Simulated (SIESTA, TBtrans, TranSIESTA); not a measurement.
# Transport through Au(111) with the stacking steps -, first of a series

How does the conductance change along a series of junctions, the first being Au(111) with the stacking steps -? The current runs along the third cell vector; the first and last atoms are layers of the leads.

Program: SIESTA 5.4.2, TranSIESTA 5.4.2 and TBtrans 5.4.2. Level of theory: PBE, numerical atomic orbitals (DZP), PseudoDojo norm-conserving files converted to PSML; Green functions with half-infinite leads, in the first sound run; inputs show where later runs differ. Results are calculated unless marked as measured.

Report form: the programs' logs are mostly left out.

## 1. Starting point

The cell holds 14 atoms: 14 Au. Its edges and angles: a = 2.949 Å, b = 2.949 Å, c = 33.706 Å, α = 90.0°, β = 90.0°, γ = 60.0°. Regions: left electrode layer, 3 atoms (3 Au); scattering region, 8 atoms (8 Au); right electrode layer, 3 atoms (3 Au). The structure's axis is c.

Structure file:

```xyz
14
Lattice="2.9486 0.0000 0.0000 1.4743 2.5536 0.0000 0.0000 0.0000 33.7057" Properties=species:S:1:pos:R:3 pbc="T T T"
Au    0.0000    0.0000    1.2038
Au    1.4743    0.8512    3.6113
Au    2.9486    1.7024    6.0189
Au    0.0000    0.0000    8.4264
Au    1.4743    0.8512   10.8340
Au    2.9486    1.7024   13.2415
Au    1.4743    0.8512   15.6491
Au    2.9486    1.7024   18.0566
Au    0.0000    0.0000   20.4642
Au    1.4743    0.8512   22.8717
Au    2.9486    1.7024   25.2793
Au    0.0000    0.0000   27.6868
Au    1.4743    0.8512   30.0944
Au    2.9486    1.7024   32.5019
```

## 2. The electrode

First the electrode alone: a periodic run of one principal layer, saved for the self-energies. Its Fermi level is the reference for all that follows.

ELEC.fdf reads:

```
SystemLabel ELEC
NumberOfAtoms 3
NumberOfSpecies 1
%block ChemicalSpeciesLabel
  1 79 Au
%endblock ChemicalSpeciesLabel
LatticeConstant 1.0 Ang
%block LatticeVectors
  2.948635 0.000000 0.000000
  1.474318 2.553593 0.000000
  0.000000 0.000000 7.222652
%endblock LatticeVectors
AtomicCoordinatesFormat Ang
%block AtomicCoordinatesAndAtomicSpecies
  0.000000 0.000000 1.203775 1
  1.474318 0.851198 3.611326 1
  2.948635 1.702395 6.018877 1
%endblock AtomicCoordinatesAndAtomicSpecies
XC.Functional GGA
XC.Authors PBE
PAO.BasisSize DZP
PAO.EnergyShift 0.01 Ry
PAO.SplitNorm 0.15
Mesh.Cutoff 300 Ry
ElectronicTemperature 300 K
Spin non-polarized
MaxSCFIterations 200
SCF.MustConverge true
SCF.DM.Tolerance 0.0001
SCF.H.Tolerance 0.001 eV
SCF.Mixer.Method Pulay
SCF.Mixer.Weight 0.05
SCF.Mixer.History 10
WriteMullikenPop 1
%block kgrid.MonkhorstPack
  10 0 0 0.0
  0 10 0 0.0
  0 0 14 0.0
%endblock kgrid.MonkhorstPack
Diag.ParallelOverK true
TS.HS.Save true
TS.DE.Save true
```

The run is started by

```sh
> OMP_NUM_THREADS=1 mpirun -n 4 siesta ELEC.fdf > s0.lead.out
```

Wall time 6.1 s (4 MPI ranks of Arm Neoverse V2, shared host); peak memory 0.64 GiB.

Numbers from this step:

```
free energy                                    : -12094.4277 eV
Fermi energy                                   : -1.592 eV
orbitals                                       : 57
largest coupling past the next principal layer : 0 eV
```

SIESTA lists orbital radii in bohr. The longest on the lead's atoms, 6.13 bohr, is 3.24 Å, so two such orbitals overlap up to 6.49 Å; the nearest atoms of layers two apart are 9.78 Å apart. The projectors of the pseudopotentials let the Hamiltonian reach a little farther than the overlap.

A principal layer may touch only the next one. The stored Hamiltonian has no element past the next layer.

## 3. Self-consistent junction, 0 V, 14 atoms, case reversed stacking steps 1

This step: PBE, numerical atomic orbitals (DZP), PseudoDojo norm-conserving files converted to PSML; open system by non-equilibrium Green functions (TranSIESTA 5.4.2).

The scattering region is made self-consistent with the leads attached; the density comes from a contour in the complex plane, and the charge is free to flow in or out.

DEV.fdf reads:

```
SystemLabel DEV
NumberOfAtoms 14
NumberOfSpecies 1
%block ChemicalSpeciesLabel
  1 79 Au
%endblock ChemicalSpeciesLabel
LatticeConstant 1.0 Ang
%block LatticeVectors
  2.948635 0.000000 0.000000
  1.474318 2.553593 0.000000
  0.000000 0.000000 33.705709
%endblock LatticeVectors
AtomicCoordinatesFormat Ang
%block AtomicCoordinatesAndAtomicSpecies
  0.000000 0.000000 1.203775 1
  1.474318 0.851198 3.611326 1
  2.948635 1.702395 6.018877 1
  0.000000 0.000000 8.426427 1
  1.474318 0.851198 10.833978 1
  2.948635 1.702395 13.241528 1
  1.474318 0.851198 15.649079 1
  2.948635 1.702395 18.056630 1
  0.000000 0.000000 20.464180 1
  1.474318 0.851198 22.871731 1
  2.948635 1.702395 25.279282 1
  0.000000 0.000000 27.686832 1
  1.474318 0.851198 30.094383 1
  2.948635 1.702395 32.501933 1
%endblock AtomicCoordinatesAndAtomicSpecies
XC.Functional GGA
XC.Authors PBE
PAO.BasisSize DZP
PAO.EnergyShift 0.01 Ry
PAO.SplitNorm 0.15
Mesh.Cutoff 300 Ry
ElectronicTemperature 300 K
Spin non-polarized
MaxSCFIterations 200
SCF.MustConverge true
SCF.DM.Tolerance 0.002
SCF.H.Tolerance 0.03 eV
TS.SCF.DM.Tolerance 0.0001
TS.SCF.H.Tolerance 2.205e-04 Ry
SCF.Mixer.Method Pulay
SCF.Mixer.Weight 0.05
SCF.Mixer.History 10
WriteMullikenPop 1
%block kgrid.MonkhorstPack
  10 0 0 0.0
  0 10 0 0.0
  0 0 2 0.0
%endblock kgrid.MonkhorstPack
%block TS.Elecs
  Left
  Right
%endblock TS.Elecs
%block TS.Elec.Left
  HS ELEC.TSHS
  DM-init bulk
  chemical-potential Left
  semi-inf-direction -A3
  electrode-position 1
  bulk true
  Eta 0.0001 eV
  Out-of-core true
  tbt.Out-of-core false
%endblock TS.Elec.Left
%block TS.Elec.Right
  HS ELEC.TSHS
  DM-init bulk
  chemical-potential Right
  semi-inf-direction +A3
  electrode-position end -1
  bulk true
  Eta 0.0001 eV
  Out-of-core true
  tbt.Out-of-core false
%endblock TS.Elec.Right
%block TS.ChemPots
  Left
  Right
%endblock TS.ChemPots
%block TS.ChemPot.Left
  mu V/2
  contour.eq
    begin
      C-Left
      T-Left
    end
%endblock TS.ChemPot.Left
%block TS.Contour.C-Left
  part circle
  from -130.0 eV + V/2 to -10 kT + V/2
  points 40
  method g-legendre
%endblock TS.Contour.C-Left
%block TS.Contour.T-Left
  part tail
  from prev to inf
  points 10
  method g-fermi
%endblock TS.Contour.T-Left
%block TS.ChemPot.Right
  mu -V/2
  contour.eq
    begin
      C-Right
      T-Right
    end
%endblock TS.ChemPot.Right
%block TS.Contour.C-Right
  part circle
  from -130.0 eV - V/2 to -10 kT - V/2
  points 40
  method g-legendre
%endblock TS.Contour.C-Right
%block TS.Contour.T-Right
  part tail
  from prev to inf
  points 10
  method g-fermi
%endblock TS.Contour.T-Right
TS.Elecs.Neglect.Principal true
TS.Contours.Eq.Pole 2.5 eV
%block TS.Contours.nEq
  neq
%endblock TS.Contours.nEq
%block TS.Contour.nEq.neq
  part line
  from -|V|/2 - 5 kT to |V|/2 + 5 kT
  delta 0.02 eV
  method mid-rule
%endblock TS.Contour.nEq.neq
Diag.ParallelOverK true
SaveElectrostaticPotential true
DM.UseSaveDM true
SolutionMethod transiesta
TS.Voltage 0 eV
TS.SCF.dQ.Converge false
TS.Contours.nEq.Eta 0.005 eV
```

The run is started by

```sh
> OMP_NUM_THREADS=1 mpirun -n 4 siesta DEV.fdf > s0.scf0.out
```

The job ended after 86 s (4 MPI ranks; peak memory 0.81 GiB).

This step gave:

```
orbitals                         : 266
excess charge of the open region : 0.00231 e
```

The open region is not held to a fixed charge; it ends 0.0023 electron over neutrality, which is small.

## 4. T(E) at 0 V, 14 atoms, case reversed stacking steps 1

This step: PBE, numerical atomic orbitals (DZP), PseudoDojo norm-conserving files converted to PSML; open system by non-equilibrium Green functions (TBtrans 5.4.2).

T(E) comes from the Green function of the saved Hamiltonian with both leads attached, energy by energy.

TBT.fdf reads:

```
TS.Voltage 0 eV
%block TBT.k
  18 0 0 0.0
  0 18 0 0.0
  0 0 1 0.0
%endblock TBT.k
%block TBT.Contour.line
  from -1.02 eV to 1.02 eV
  delta 0.04 eV
  method mid-rule
%endblock TBT.Contour.line
TBT.T.Bulk true
TBT.DOS.Gf true
TBT.T.Eig 0
TBT.Elecs.Eta 0.0001 eV
%include DEV.fdf
```

The run is started by

```sh
> OMP_NUM_THREADS=1 mpirun -n 4 tbtrans TBT.fdf > s0.tbt0.out
```

Wall time 42 s (4 MPI ranks); peak memory 0.17 GiB.

This step gave:

```yaml
transmission_at_the_fermi_level: 0.7640
open_channels_of_the_lead: 0.8053
conductance: 0.7639 G₀
conductance_per_area: 7.86e14 S/m²
thermopower: -0.7556 μV/K
```

One spin. Transmission against energy, zero at the Fermi level:

| energy (eV) | transmission |
| --- | --- |
| -1.000 | 0.628 |
| -0.920 | 0.641 |
| -0.800 | 0.653 |
| -0.720 | 0.655 |
| -0.600 | 0.655 |
| -0.520 | 0.659 |
| -0.440 | 0.664 |
| -0.320 | 0.713 |
| -0.240 | 0.753 |
| -0.160 | 0.765 |
| -0.040 | 0.761 |
| 0.000 | 0.764 |
| 0.040 | 0.767 |
| 0.160 | 0.777 |
| 0.240 | 0.785 |
| 0.320 | 0.791 |
| 0.440 | 0.798 |
| 0.520 | 0.784 |
| 0.600 | 0.838 |
| 0.720 | 0.859 |
| 0.800 | 0.870 |
| 0.920 | 0.877 |
| 1.000 | 0.879 |

At the mean Fermi level; k in fractions of b1, b2. Transmission by k, the first 40 of 164 rows:

| k1 | k2 | weight | t |
| --- | --- | --- | --- |
| -0.4444 | 6.24e-17 | 0.006173 | 0.9968 |
| -0.3889 | -1.18e-17 | 0.006173 | 0.9999 |
| -0.3333 | 4.86e-17 | 0.006173 | 0.9999 |
| -0.2778 | 3.11e-17 | 0.006173 | 0.9999 |
| -0.2222 | 3.12e-17 | 0.006173 | 0.9999 |
| -0.1667 | 2.43e-17 | 0.006173 | 0.9999 |
| -0.1111 | 1.56e-17 | 0.006173 | 0.9998 |
| -0.05556 | 7.80e-18 | 0.006173 | 1.17e-8 |
| 0 | 0 | 0.003086 | 2.30e-10 |
| 0.5 | -2.33e-17 | 0.003086 | 0.003547 |
| -0.4444 | 0.05556 | 0.006173 | 0.1973 |
| -0.3889 | 0.05556 | 0.006173 | 0.9997 |
| -0.3333 | 0.05556 | 0.006173 | 0.9999 |
| -0.2778 | 0.05556 | 0.006173 | 0.9999 |
| -0.2222 | 0.05556 | 0.006173 | 0.9999 |
| -0.1667 | 0.05556 | 0.006173 | 0.9999 |
| -0.1111 | 0.05556 | 0.006173 | 0.9999 |
| -0.05556 | 0.05556 | 0.006173 | 0.9996 |
| 0 | 0.05556 | 0.006173 | 1.17e-8 |
| 0.05556 | 0.05556 | 0.006173 | 1.17e-8 |
| 0.1111 | 0.05556 | 0.006173 | 0.9996 |
| 0.1667 | 0.05556 | 0.006173 | 0.9999 |
| 0.2222 | 0.05556 | 0.006173 | 0.9999 |
| 0.2778 | 0.05556 | 0.006173 | 0.9999 |
| 0.3333 | 0.05556 | 0.006173 | 0.9999 |
| 0.3889 | 0.05556 | 0.006173 | 0.9999 |
| 0.4444 | 0.05556 | 0.006173 | 0.9997 |
| 0.5 | 0.05556 | 0.006173 | 0.1971 |
| -0.4444 | 0.1111 | 0.006173 | 4.05e-14 |
| -0.3889 | 0.1111 | 0.006173 | 0.9343 |
| -0.3333 | 0.1111 | 0.006173 | 0.9998 |
| -0.2778 | 0.1111 | 0.006173 | 0.9999 |
| -0.2222 | 0.1111 | 0.006173 | 0.9999 |
| -0.1667 | 0.1111 | 0.006173 | 0.9999 |
| -0.1111 | 0.1111 | 0.006173 | 0.9999 |
| -0.05556 | 0.1111 | 0.006173 | 0.9999 |
| 0 | 0.1111 | 0.006173 | 0.9998 |
| 0.05556 | 0.1111 | 0.006173 | 0.9996 |
| 0.1111 | 0.1111 | 0.006173 | 0.9998 |
| 0.1667 | 0.1111 | 0.006173 | 0.9999 |

Mulliken DOS an atom, one spin over height of the atomic layer and energy from the Fermi level.

Values in states/eV, 22 rows by 8 columns, each cell a mean:
```
0.14 0.13 0.13 0.13 0.13 0.13 0.13 0.14
0.15 0.14 0.14 0.14 0.14 0.14 0.14 0.15
0.17 0.16 0.16 0.16 0.16 0.15 0.15 0.16
0.19 0.18 0.18 0.18 0.18 0.19 0.19 0.20
0.18 0.17 0.16 0.15 0.16 0.17 0.17 0.18
0.13 0.12 0.11 0.11 0.12 0.13 0.13 0.14
0.13 0.12 0.11 0.11 0.11 0.12 0.12 0.13
0.12 0.12 0.12 0.12 0.12 0.11 0.11 0.12
0.12 0.12 0.12 0.12 0.12 0.11 0.11 0.13
0.13 0.13 0.13 0.13 0.13 0.12 0.12 0.13
0.13 0.14 0.14 0.14 0.13 0.13 0.12 0.13
0.14 0.15 0.16 0.16 0.15 0.14 0.13 0.14
0.17 0.18 0.18 0.18 0.18 0.16 0.15 0.15
0.22 0.21 0.21 0.21 0.21 0.21 0.20 0.19
0.56 0.52 0.50 0.56 0.68 0.88 1.00 1.03
0.12 0.10 0.10 0.10 0.10 0.11 0.12 0.12
0.10 0.10 0.10 0.10 0.10 0.10 0.10 0.11
0.10 0.10 0.10 0.10 0.10 0.10 0.09 0.10
0.11 0.11 0.11 0.11 0.11 0.10 0.10 0.11
0.13 0.12 0.12 0.12 0.12 0.12 0.13 0.13
0.14 0.14 0.14 0.14 0.14 0.14 0.13 0.14
0.17 0.18 0.18 0.19 0.18 0.17 0.16 0.17
```
Columns: height of the atomic layer (Å) from 8.43 to 25.3; rows upwards: energy from the Fermi level (eV) from -1 to 1.

One spin. Open channels of the lead against energy, zero at the Fermi level:

energy (eV), open channels of the lead and a bar from the least value:
```
   -1.000      0.669 
   -0.960      0.669 
   -0.880      0.670 
   -0.840      0.670 
   -0.800      0.670 
   -0.720      0.670 
   -0.680      0.670 
   -0.640      0.670 
   -0.560      0.676 #
   -0.520      0.676 #
   -0.440      0.713 ######
   -0.400      0.713 ######
   -0.360      0.750 ###########
   -0.280      0.824 ####################
   -0.240      0.824 ####################
   -0.200      0.824 ####################
   -0.120      0.805 ##################
   -0.080      0.805 ##################
   -0.040      0.805 ##################
    0.000      0.805 ##################
    0.040      0.805 ##################
    0.080      0.805 ##################
    0.120      0.805 ##################
    0.200      0.805 ##################
    0.240      0.805 ##################
    0.280      0.805 ##################
    0.360      0.805 ##################
    0.400      0.805 ##################
    0.440      0.805 ##################
    0.520      0.805 ##################
    0.560      0.824 ####################
    0.640      0.861 #########################
    0.680      0.896 ##############################
    0.720      0.879 ############################
    0.800      0.879 ############################
    0.840      0.879 ############################
    0.880      0.879 ############################
    0.960      0.879 ############################
    1.000      0.879 ############################
```

One spin; device region. Table of density of states, device by energy, zero at the Fermi level; read off at these points:

| energy (eV) | density of states, device (states/eV) |
| --- | --- |
| -1.000 | 1.54 |
| -0.920 | 1.19 |
| -0.880 | 1.11 |
| -0.800 | 1.01 |
| -0.720 | 0.888 |
| -0.640 | 0.816 |
| -0.600 | 0.793 |
| -0.520 | 0.774 |
| -0.440 | 0.855 |
| -0.360 | 1.09 |
| -0.320 | 11.3 |
| -0.240 | 1.66 |
| -0.160 | 1.48 |
| -0.120 | 1.25 |
| -0.040 | 1.15 |
| 0.000 | 1.11 |
| 0.040 | 1.07 |
| 0.120 | 1.02 |
| 0.160 | 0.996 |
| 0.240 | 0.962 |
| 0.320 | 0.939 |
| 0.360 | 0.932 |
| 0.440 | 0.945 |
| 0.520 | 0.965 |
| 0.600 | 1.49 |
| 0.640 | 1.29 |
| 0.720 | 1.50 |
| 0.800 | 1.24 |
| 0.880 | 1.14 |
| 0.920 | 1.11 |
| 1.000 | 1.07 |

The conductance is 0.764 G0. By hand: With G0 = 2e²/h = 77.48 µS, G = 0.764 × 77.48 µS = 59.2 µS, a resistance of 16.9 kΩ a cell. Mott's formula S = −(π²k²T/3e) d ln T/dE has the factor 7.33 µV/K × eV at 300 K; T(−0.05 eV) = 0.7598 and T(+0.05 eV) = 0.7679 give a slope of 0.106 per eV and S ≈ -0.779 µV/K, against -0.756 from the full integral. Per area that is a resistance of 0.00127 Ω µm², or 0.0655 fΩ m² once the contact resistance of the lead's 0.8054 channels (thermal mean) is taken off.

## 5. Self-consistent junction, 0 V, 16 atoms, case reversed stacking steps 2

This step: PBE, numerical atomic orbitals (DZP), PseudoDojo norm-conserving files converted to PSML; open system by non-equilibrium Green functions (TranSIESTA 5.4.2).

System of this step: Au(111) with the stacking steps - -. The cell holds 16 atoms: 16 Au. Its edges and angles: a = 2.949 Å, b = 2.949 Å, c = 38.521 Å, α = 90.0°, β = 90.0°, γ = 60.0°. Regions: left electrode layer, 3 atoms (3 Au); scattering region, 10 atoms (10 Au); right electrode layer, 3 atoms (3 Au). The structure's axis is c.

Changed here: reversed stacking steps 2.

DEV.fdf: that of step 3 with these lines changed.

```diff
@@ -1,3 +1,3 @@
 SystemLabel DEV
-NumberOfAtoms 14
+NumberOfAtoms 16
 NumberOfSpecies 1
@@ -10,3 +10,3 @@
   1.474318 2.553593 0.000000
-  0.000000 0.000000 33.705709
+  0.000000 0.000000 38.520810
 %endblock LatticeVectors
@@ -21,9 +21,11 @@
   1.474318 0.851198 15.649079 1
-  2.948635 1.702395 18.056630 1
-  0.000000 0.000000 20.464180 1
-  1.474318 0.851198 22.871731 1
-  2.948635 1.702395 25.279282 1
-  0.000000 0.000000 27.686832 1
-  1.474318 0.851198 30.094383 1
-  2.948635 1.702395 32.501933 1
+  0.000000 0.000000 18.056630 1
+  1.474318 0.851198 20.464180 1
+  2.948635 1.702395 22.871731 1
+  0.000000 0.000000 25.279282 1
+  1.474318 0.851198 27.686832 1
+  2.948635 1.702395 30.094383 1
+  0.000000 0.000000 32.501933 1
+  1.474318 0.851198 34.909484 1
+  2.948635 1.702395 37.317035 1
 %endblock AtomicCoordinatesAndAtomicSpecies
```

The run is started by

```sh
> OMP_NUM_THREADS=1 mpirun -n 4 siesta DEV.fdf > s1.scf0.out
```

Run time: 1.8 min. Hardware: 4 MPI ranks; peak memory 0.85 GiB.

The open region is not held to a fixed charge; it ends 0.0016 electron over neutrality, which is small.

## 6. T(E) at 0 V, 16 atoms, case reversed stacking steps 2

This step: PBE, numerical atomic orbitals (DZP), PseudoDojo norm-conserving files converted to PSML; open system by non-equilibrium Green functions (TBtrans 5.4.2).

TBT.fdf is that of step 4.

The run is started by

```sh
> OMP_NUM_THREADS=1 mpirun -n 4 tbtrans TBT.fdf > s1.tbt0.out
```

The job ended after 44 s (4 MPI ranks; peak memory 0.22 GiB).

One spin. The transmission by energy, zero at the Fermi level:

energy (eV), transmission and a bar from the least value:
```
   -1.000      0.656 
   -0.960      0.658 #
   -0.880      0.656 
   -0.840      0.654 
   -0.800      0.653 
   -0.720      0.658 #
   -0.680      0.662 #
   -0.640      0.664 ##
   -0.560      0.664 #
   -0.520      0.664 #
   -0.440      0.669 ##
   -0.400      0.671 ##
   -0.360      0.675 ###
   -0.280      0.746 #############
   -0.240      0.766 ################
   -0.200      0.780 #################
   -0.120      0.781 ##################
   -0.080      0.787 ##################
   -0.040      0.791 ###################
    0.000      0.795 ####################
    0.040      0.799 ####################
    0.080      0.801 ####################
    0.120      0.802 #####################
    0.200      0.801 ####################
    0.240      0.799 ####################
    0.280      0.796 ####################
    0.360      0.791 ###################
    0.400      0.789 ###################
    0.440      0.787 ##################
    0.520      0.772 ################
    0.560      0.791 ###################
    0.640      0.836 #########################
    0.680      0.844 ##########################
    0.720      0.855 ############################
    0.800      0.867 #############################
    0.840      0.869 ##############################
    0.880      0.870 ##############################
    0.960      0.871 ##############################
    1.000      0.871 ##############################
```

The conductance is 0.795 G0, 4.1 % over that of the case reversed stacking steps 1. Per area that is a resistance of 0.00122 Ω µm².

## 7. The junction at zero bias, 15 atoms, case reversed stacking steps 3

This step: PBE, numerical atomic orbitals (DZP), PseudoDojo norm-conserving files converted to PSML; open system by non-equilibrium Green functions (TranSIESTA 5.4.2).

System of this step: Au(111) with the stacking steps - - -. The cell holds 15 atoms: 15 Au. Its edges and angles: a = 2.949 Å, b = 2.949 Å, c = 36.113 Å, α = 90.0°, β = 90.0°, γ = 60.0°. Regions: left electrode layer, 3 atoms (3 Au); scattering region, 9 atoms (9 Au); right electrode layer, 3 atoms (3 Au). The structure's axis is c.

Changed here: reversed stacking steps 3.

DEV.fdf: that of step 5 with these lines changed.

```diff
@@ -1,3 +1,3 @@
 SystemLabel DEV
-NumberOfAtoms 16
+NumberOfAtoms 15
 NumberOfSpecies 1
@@ -10,3 +10,3 @@
   1.474318 2.553593 0.000000
-  0.000000 0.000000 38.520810
+  0.000000 0.000000 36.113259
 %endblock LatticeVectors
@@ -22,10 +22,9 @@
   0.000000 0.000000 18.056630 1
-  1.474318 0.851198 20.464180 1
-  2.948635 1.702395 22.871731 1
-  0.000000 0.000000 25.279282 1
-  1.474318 0.851198 27.686832 1
-  2.948635 1.702395 30.094383 1
-  0.000000 0.000000 32.501933 1
-  1.474318 0.851198 34.909484 1
-  2.948635 1.702395 37.317035 1
+  2.948635 1.702395 20.464180 1
+  0.000000 0.000000 22.871731 1
+  1.474318 0.851198 25.279282 1
+  2.948635 1.702395 27.686832 1
+  0.000000 0.000000 30.094383 1
+  1.474318 0.851198 32.501933 1
+  2.948635 1.702395 34.909484 1
 %endblock AtomicCoordinatesAndAtomicSpecies
```

The run is started by

```sh
> OMP_NUM_THREADS=1 mpirun -n 4 siesta DEV.fdf > s2.scf0.out
```

Run time: 1.7 min. Hardware: 4 MPI ranks; peak memory 0.83 GiB.

The open region is not held to a fixed charge; it ends 0.0032 electron over neutrality, which is small.

## 8. Transmission at zero bias, 15 atoms, case reversed stacking steps 3

This step: PBE, numerical atomic orbitals (DZP), PseudoDojo norm-conserving files converted to PSML; open system by non-equilibrium Green functions (TBtrans 5.4.2).

TBT.fdf is that of step 6.

The run is started by

```sh
> OMP_NUM_THREADS=1 mpirun -n 4 tbtrans TBT.fdf > s2.tbt0.out
```

Run time: 43 s. Hardware: 4 MPI ranks; peak memory 0.19 GiB.

One spin. Transmission against energy, zero at the Fermi level:

| energy (eV) | transmission |
| --- | --- |
| -1.000 | 0.629 |
| -0.920 | 0.632 |
| -0.800 | 0.645 |
| -0.720 | 0.652 |
| -0.600 | 0.649 |
| -0.520 | 0.649 |
| -0.440 | 0.651 |
| -0.320 | 0.676 |
| -0.240 | 0.774 |
| -0.160 | 0.805 |
| -0.040 | 0.798 |
| 0.000 | 0.795 |
| 0.040 | 0.791 |
| 0.160 | 0.781 |
| 0.240 | 0.777 |
| 0.320 | 0.777 |
| 0.440 | 0.782 |
| 0.520 | 0.773 |
| 0.600 | 0.837 |
| 0.720 | 0.865 |
| 0.800 | 0.874 |
| 0.920 | 0.877 |
| 1.000 | 0.872 |

The conductance is 0.794 G0, 3.9 % over that of the case reversed stacking steps 1. Per area that is a resistance of 0.00122 Ω µm².

(Part 1 of 2 ends here.)

[Logs are printed without paths, hosts, clocks, repeated set-up lines and the standing remarks that a program may print on its own settings, such as how far it seeks lower states.]

[Hosts, paths, dates, database ids (printed as entryN), source tags and the programs' standing remarks are cut or masked in the printed files.]
